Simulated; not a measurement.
# Simulated STM of Zr(0001)-(2x2)-Au, hcp site, part 2 of 3

Aim: Tersoff-Hamann images and vacuum spectra of Zr(0001)-(2x2)-Au, hcp site.

Plane-wave DFT, PBE-D3(BJ), built-in PAW (the session's first sound run).

So far, work function, upper face (eV): step 2 (relaxation) 4.18.

### Step 3. Band densities for the images (continued)

Band density in the ca plane at fractional y = 0.329, with atoms of Zr and Au within 0.2 Å of it.

Ten steps, logarithmic in the rise over the least value, from '0' (0.000 Å⁻³) to '9' (0.058 Å⁻³), each cell a mean:
```
97665677777777766677887654321100000000000000
98655577777889975667777654321000000000000000
98755577877788975667777654321000000000000000
98655577777889975667777654321000000000000000
97665677777778766677777654321100000000000000
76666677777766656677887654332100000000000000
76667766666665555678887654432110000000000000
76667776667766556677776555543210000000000000
87666677777777766677665345654210000000000000
98665567777888876677653577765310000000000000
98765567788889987777642798775310000000000000
98765567788888987777642798775310000000000000
98665567777888976677652587765310000000000000
87666677777777766677664345654210000000000000
76667776667766556677776555543210000000000000
66667766666665555678887654432110000000000000
76666677777766656677887654332100000000000000
```
Columns run along c (16.0 Å, from fractional 0.34 to 0.92 of the cell), rows up along a (6.5 Å). Atoms in or near the plane, at fractional coordinates: Zr at (0.50, 0.33), Zr at (0.50, 0.84), Au at (0.67, 0.33).

Band density in the ca plane at fractional y = 0.329, with atoms of Zr and Au within 0.2 Å of it.

Ten steps, logarithmic in the rise over the least value, from '0' (0.00 Å⁻³) to '9' (0.14 Å⁻³), each cell a mean:
```
88778888777899877777877654321100000000000000
99888888888899987777877654321000000000000000
99888888888899987777877654321000000000000000
99888888888899987777877654321000000000000000
98788888877899877777877654321100000000000000
77777887777777777778887654322100000000000000
76667887777777777778887654432110000000000000
76677887777777777778876555543210000000000000
87777887777788877777764345654310000000000000
98888888888899987777652577765321000000000000
99888888888999987777643798775421000000000000
99888888888999997777643798775421000000000000
98888888888899987777642577765321000000000000
87778888777888877777754346654310000000000000
76677887777777777778776545543210000000000000
76667887777777777778887654432110000000000000
77777887777777777778887654332100000000000000
```
Columns run along c (16.0 Å, from fractional 0.34 to 0.92 of the cell), rows up along a (6.5 Å). Atoms in or near the plane, at fractional coordinates: Zr at (0.50, 0.33), Zr at (0.50, 0.84), Au at (0.67, 0.33).

Band density in the ca plane at fractional y = 0.329, with atoms of Zr and Au within 0.2 Å of it.

Values in Å⁻³, 9 rows by 16 columns, each cell a mean:
```
0.14 0.12 0.11 0.09 0.19 0.14 0.11 0.10 0.04 0.01 0.00 0.00 0.00 0.00 0.00 0.00
0.16 0.13 0.12 0.12 0.22 0.19 0.12 0.10 0.04 0.01 0.00 0.00 0.00 0.00 0.00 0.00
0.12 0.11 0.10 0.08 0.15 0.11 0.11 0.10 0.04 0.01 0.00 0.00 0.00 0.00 0.00 0.00
0.08 0.09 0.11 0.07 0.08 0.09 0.09 0.11 0.04 0.01 0.01 0.00 0.00 0.00 0.00 0.00
0.11 0.10 0.10 0.08 0.13 0.10 0.10 0.07 0.02 0.04 0.02 0.00 0.00 0.00 0.00 0.00
0.16 0.13 0.12 0.12 0.22 0.19 0.12 0.05 0.09 0.14 0.04 0.00 0.00 0.00 0.00 0.00
0.15 0.12 0.11 0.11 0.21 0.16 0.12 0.05 0.06 0.10 0.04 0.00 0.00 0.00 0.00 0.00
0.09 0.09 0.10 0.08 0.10 0.09 0.10 0.08 0.02 0.03 0.01 0.00 0.00 0.00 0.00 0.00
0.09 0.09 0.11 0.08 0.09 0.09 0.09 0.11 0.04 0.01 0.00 0.00 0.00 0.00 0.00 0.00
```
Columns run along c (16.0 Å, from fractional 0.34 to 0.92 of the cell), rows up along a (6.5 Å). Atoms in or near the plane, at fractional coordinates: Zr at (0.50, 0.33), Zr at (0.50, 0.84), Au at (0.67, 0.33).

By hand: a state at energy E under a flat barrier decays with κ = 0.512 √(barrier in eV) Å⁻¹. For the window at +0.3 V the mean barrier is 4.18 − (+0.15) = 4.03 eV, so κ = 1.03 Å⁻¹ for states at the zone centre; the fit gives 1.08 Å⁻¹. It is larger, as for states with momentum along the surface, which decay faster.

Over the biases and setpoints the corrugation runs from 0.45 to 1.4 Å.

### Step 4. Another functional: hamiltonian.xc = "r2scan"

This step: plane-wave DFT, r2SCAN, built-in PAW; Tersoff-Hamann images, but for the change named below.

The geometry is kept and the functional is r2SCAN; other changes against the main runs: but for the change named below files, cutoff 420 → 500 and no dispersion term, which doesn't act on the electrons.

Contents of input.yaml:

```yaml
crystal:
  lattice:
    - [6.46, 0.0, 0.0]
    - [3.23, 5.5945241084, 0.0]
    - [0.0, 0.0, 27.2834993265]
  atoms:
    - { symbol: Zr, position: [0.3333333333, 0.3333333333, 0.3115436146] }
    - { symbol: Zr, position: [0.3333333333, 0.8333333333, 0.3115436146] }
    - { symbol: Zr, position: [0.8333333333, 0.3333333333, 0.3115436146] }
    - { symbol: Zr, position: [0.8333333333, 0.8333333333, 0.3115436146] }
    - { symbol: Zr, position: [0.0, 0.0, 0.4058385205] }
    - { symbol: Zr, position: [0.0, 0.5, 0.4058385205] }
    - { symbol: Zr, position: [0.5, 0.0, 0.4058385205] }
    - { symbol: Zr, position: [0.5, 0.5, 0.4058385205] }
    - { symbol: Zr, position: [0.3333333333, 0.3333333333, 0.5011613191] }
    - { symbol: Zr, position: [0.3291805939, 0.835409703, 0.5007065728] }
    - { symbol: Zr, position: [0.835409703, 0.3291805939, 0.5007065728] }
    - { symbol: Zr, position: [0.835409703, 0.835409703, 0.5007065728] }
    - { symbol: Zr, position: [0.0, 0.0, 0.59208887] }
    - { symbol: Zr, position: [-0.0062820938, 0.5031410469, 0.5906801151] }
    - { symbol: Zr, position: [0.5031410469, -0.0062820938, 0.5906801151] }
    - { symbol: Zr, position: [0.5031410469, 0.5031410469, 0.5906801151] }
    - { symbol: Au, position: [0.3333333333, 0.3333333333, 0.6656091665] }
kpoints:
  mp_grid: { grid: [12, 12, 1] }
hamiltonian:
  xc: r2scan
scf:
  occupations: { method: fermi_dirac, width: 0.05 }
  convergence: { dr2_threshold: 1.0e-09 }
  n_extra_bands: 33
efield:
  axis: 3
  dipole_correction: true
  ramp_position: 0.97
  ramp_width: 0.06
output:
  band_densities: [{ e_range: [-1.0, 0] }, { e_range: [0, 1.0] }]
  write_potential: true
  write_density: true
  volumetric_format: npy
```

Launch:

```bash
> dft run input.yaml --threads 4 --pin off --max-ram 12288MiB --backend cpu --events-out ev --progress --plain --runs-dir out
```

Elapsed: 87 s, on 4 threads of Intel Xeon Platinum 8559C (Emerald Rapids), shared host; peak memory 6.9 GiB; 5.7 min of CPU time.

Numbers from this step:

- energy at zero smearing: -80276.6559 eV
- work function, upper face: 4.170 eV
- work function, lower face: 4.285 eV
- dipole along the normal: 0.02296 e·Å
- decay constant at -1 V: 1.194 Å⁻¹
- decay constant at +1 V: 1.054 Å⁻¹
- step between the vacuum levels: -0.1149 eV

Tip height over the top atom over a1 and a2. Constant current at the density 1.501e-05 e/Å^3, sample bias -1 V.

Values in Å, 12 rows by 16 columns, each cell a mean:
```
3.38 3.38 3.39 3.40 3.41 3.43 3.44 3.45 3.45 3.45 3.45 3.44 3.42 3.41 3.39 3.38
3.40 3.41 3.41 3.40 3.40 3.39 3.38 3.37 3.37 3.37 3.37 3.37 3.38 3.39 3.39 3.40
3.45 3.46 3.46 3.45 3.43 3.41 3.37 3.35 3.32 3.31 3.31 3.31 3.34 3.36 3.40 3.42
3.49 3.51 3.53 3.53 3.51 3.48 3.43 3.38 3.33 3.30 3.28 3.28 3.31 3.34 3.40 3.44
3.52 3.56 3.59 3.60 3.59 3.56 3.52 3.46 3.39 3.34 3.30 3.29 3.30 3.34 3.40 3.46
3.54 3.59 3.63 3.65 3.66 3.64 3.60 3.56 3.49 3.42 3.36 3.32 3.32 3.34 3.40 3.46
3.53 3.59 3.65 3.68 3.70 3.69 3.67 3.63 3.57 3.51 3.43 3.38 3.35 3.36 3.40 3.46
3.51 3.57 3.64 3.68 3.71 3.71 3.70 3.68 3.63 3.58 3.50 3.45 3.39 3.38 3.40 3.44
3.48 3.53 3.60 3.65 3.69 3.70 3.71 3.69 3.66 3.62 3.55 3.50 3.43 3.40 3.40 3.42
3.43 3.48 3.54 3.59 3.64 3.66 3.68 3.67 3.65 3.62 3.57 3.52 3.46 3.42 3.39 3.40
3.39 3.42 3.47 3.51 3.56 3.59 3.62 3.62 3.61 3.60 3.56 3.52 3.47 3.43 3.39 3.38
3.37 3.39 3.41 3.44 3.48 3.51 3.53 3.54 3.54 3.54 3.51 3.49 3.45 3.42 3.39 3.38
```
Columns: a1 from 0 to 0.958; rows upwards: a2 from 0 to 0.958.

Tip height over the top atom over a1 and a2. Constant current at the density 4.689e-05 e/Å^3, sample bias +1 V.

Ten even steps from '_' (2.94 Å) to '@' (3.95 Å):
```
________....::----====++++++++====----::....____
________......::::----==========----::::......__
................::::::------------::::::........
................::::::::::::::::::::::::::......
::::::::::::::::::::::::::::::::::::::::::::::::
------==--------::::::::..............::::::::--
======++++======----::::::............::::::----
==++++++**++++++====----::::..........::::----==
++****************++====--::::........::::--====
++**##############**++++==--::::......::::--==++
****####%%%%%%%%####****++==--::::....::::--==++
****##%%%%%%%%%%%%%%##****++==--::::..::::--==++
****##%%%%@@@@@@@@%%%%##****++==--::::::::--==++
++**##%%@@@@@@@@@@@@@@%%##**++==--::::::::::--==
++**##%%%%@@@@@@@@@@@@%%%%##**++==--::::::::--==
==**####%%@@@@@@@@@@@@@@%%####**==--::::::::::--
==++**##%%%%@@@@@@@@@@@@%%%%##**++==--::....::--
--==++**##%%%%@@@@@@@@@@%%%%##**++==--::......::
::--==++**##%%%%@@@@@@@@%%%%##**++==--::........
..::--++****##%%%%%%@@%%%%%%##****++--::........
....::==++++**####%%%%%%%%####**++++==::....____
__....::--==++**##############**++==--::....____
____....::--==++****************++==--::....____
______....::--====++++******++++====--::....____
```
Columns: a1 from 0 to 0.958; rows upwards: a2 from 0 to 0.958.

The work function comes to 4.17 eV, -0.01 eV from the first level.

### Step 5. Another functional: hamiltonian.xc = "rpbe"

This step: plane-wave DFT, RPBE, built-in PAW; Tersoff-Hamann images, but for the change named below.

The geometry is kept and the functional is RPBE; other changes against the main runs: but for the change named below files and no dispersion term, which doesn't act on the electrons.

input.yaml, as its differences from that of step 4:

```diff
@@ -26,3 +26,3 @@
 hamiltonian:
-  xc: r2scan
+  xc: rpbe
 scf:
```

Wall time 44 s (4 threads); peak memory 4.5 GiB; 2.9 min of CPU time.

This step gave:

* energy at zero smearing: -80208.2798 eV
* work function, upper face: 4.043 eV
* work function, lower face: 4.083 eV
* dipole along the normal: 0.007913 e·Å
* decay constant at -1 V: 1.151 Å⁻¹
* decay constant at +1 V: 1.009 Å⁻¹
* step between the vacuum levels: -0.03961 eV

Tip height over the top atom over a1 and a2. Constant current at the density 2.116e-05 e/Å^3, sample bias -1 V.

Ten even steps from '_' (3.22 Å) to '@' (3.77 Å):
```
......::::::----======++++======----::::::....
........::::::----------==----------::::::....
::::::::::::::::::::::::::::::::::::::::::::::
::::::::::::::::::::..............::::::::::::
----------::::::::....................::::::::
----======------::::....__________....::::----
======++++====----::....____________....::----
==++++++**++++++==--::....__________....::--==
++++************++==--::....________....::--==
++****##########**++==--::....______....::--==
++**####%%%%%%%%####**++==::....____....::==++
++**##%%%%@@@@%%%%####**++--::..........::--++
++**##%%@@@@@@@@@@%%%%##**==--::........::--==
++**##%%@@@@@@@@@@@@%%####++==--::::..::::--==
==**##%%%%@@@@@@@@@@@@%%##**++==--::::::::--==
==++**##%%@@@@@@@@@@@@%%%%##**++----::::::----
--++**##%%%%@@@@@@@@@@@@%%##**++==--::::::::--
--==++**##%%%%@@@@@@@@@@%%##**++==--::::::::::
::--==++**##%%%%%%@@@@%%%%##****++==--::::::::
::::--==++**####%%%%%%%%####**++++==--::::..::
..::::--==++****##########****++====--::::....
....::::--==++++************++++==----::::....
......::::----====++++++++++++====----::::....
```
Columns: a1 from 0 to 0.978; rows upwards: a2 from 0 to 0.978.

Tip height over the top atom over a1 and a2. Constant current at the density 8.037e-05 e/Å^3, sample bias +1 V.

Ten even steps from '_' (2.79 Å) to '@' (3.99 Å):
```
______..::::--==++++++****++++++==--::::..____
________..::::----====++++++====----::::..____
............::::::------====------::::::......
::::::::::::::::::::::----------::::::::::::::
::--------::::::::::::::::::::::::::::::::::::
--========------::::::::::::..::::::::::::----
==++++++++++====----::::::........::::::----==
++++**********++++==----::::......::::----==++
++****########****++==----::........::----==++
****####%%%%######**++++==--::::..::::--==++++
**####%%%%%%%%%%%%##****++==--::::::::--==++**
**##%%%%%%@@@@@@%%%%##****++----::::::----++**
**##%%%%@@@@@@@@@@%%%%##**++==--::::::::--==++
**####%%@@@@@@@@@@@@%%%%##**++==--::::::--==++
++**##%%@@@@@@@@@@@@@@%%%%##**++--::::::::--++
++**##%%%%@@@@@@@@@@@@@@%%##**++==--::::::--==
==++**##%%%%@@@@@@@@@@@@%%####**==--::::::::--
--==++**##%%%%@@@@@@@@@@%%%%##**++--::::..::::
::--==++**##%%%%@@@@@@%%%%%%##**++==--::....::
..::--==++**##%%%%%%%%%%%%####**++==--::..__..
__..::--==++**######%%%%####****++==--::..____
____..::--==++****########****++++==--::..____
______..::--==++++**********++++==--::::..____
```
Columns: a1 from 0 to 0.978; rows upwards: a2 from 0 to 0.978.

The work function comes to 4.04 eV, -0.14 eV from the first level.

### Step 6. Varying the input

This step: plane-wave DFT, PBE-D3(BJ), built-in PAW; Tersoff-Hamann images.

A run with a changed input: it repeats the earlier run that gave the images with kpoints.mp_grid.grid from [12, 12, 1] to [3, 3, 1]; its output block differs too.

input.yaml, as its differences from that of step 5:

```diff
@@ -24,5 +24,6 @@
 kpoints:
-  mp_grid: { grid: [12, 12, 1] }
+  mp_grid: { grid: [3, 3, 1] }
 hamiltonian:
-  xc: rpbe
+  xc: pbe
+  dispersion: d3bj
 scf:
```

The job ended after 8 s (4 threads; peak memory 2.1 GiB; 30 s of CPU time).

| quantity | this run | earlier run | difference |
| --- | --- | --- | --- |
| work function, upper face (eV) | 4.156 | 4.182 | -0.026 |
| work function, lower face (eV) | 4.209 | 4.206 | 0.0034 |
| dipole along the normal (e·Å) | 0.01072 | 0.004778 | 0.0059 |
| decay constant at -1 V (Å⁻¹) | 1.172 | 1.173 | -0.0014 |
| corrugation at -1 V, setpoint from 3.5 Å (Å) | 0.5020 | 0.5574 | -0.055 |
| decay constant at +1 V (Å⁻¹) | 1.016 | 1.035 | -0.018 |
| corrugation at +1 V, setpoint from 3.5 Å (Å) | 1.294 | 1.183 | 0.11 |

What moves beyond 0.01 in its unit (for the dipole 0.5 % and 5e-5 e·Å, for corrugations under 0.1 Å a tenth of their size): dipole along the normal (+0.00594 e·Å), corrugation at +1 V, setpoint from 3.5 Å (+0.111 Å), corrugation at -1 V, setpoint from 3.5 Å (-0.0554 Å), work function, upper face (-0.0264 eV) and decay constant at +1 V (-0.0184 Å⁻¹).

The change shows in the results, which are not taken further.

[end of part 2 of 3]

[Logs are printed without paths, hosts, clocks, repeated set-up lines and the standing remarks that a program may print on its own settings, such as how far it seeks lower states.]

[Hosts, paths, dates, database ids (printed as entryN), source tags and the programs' standing remarks are cut or masked in the printed files.]
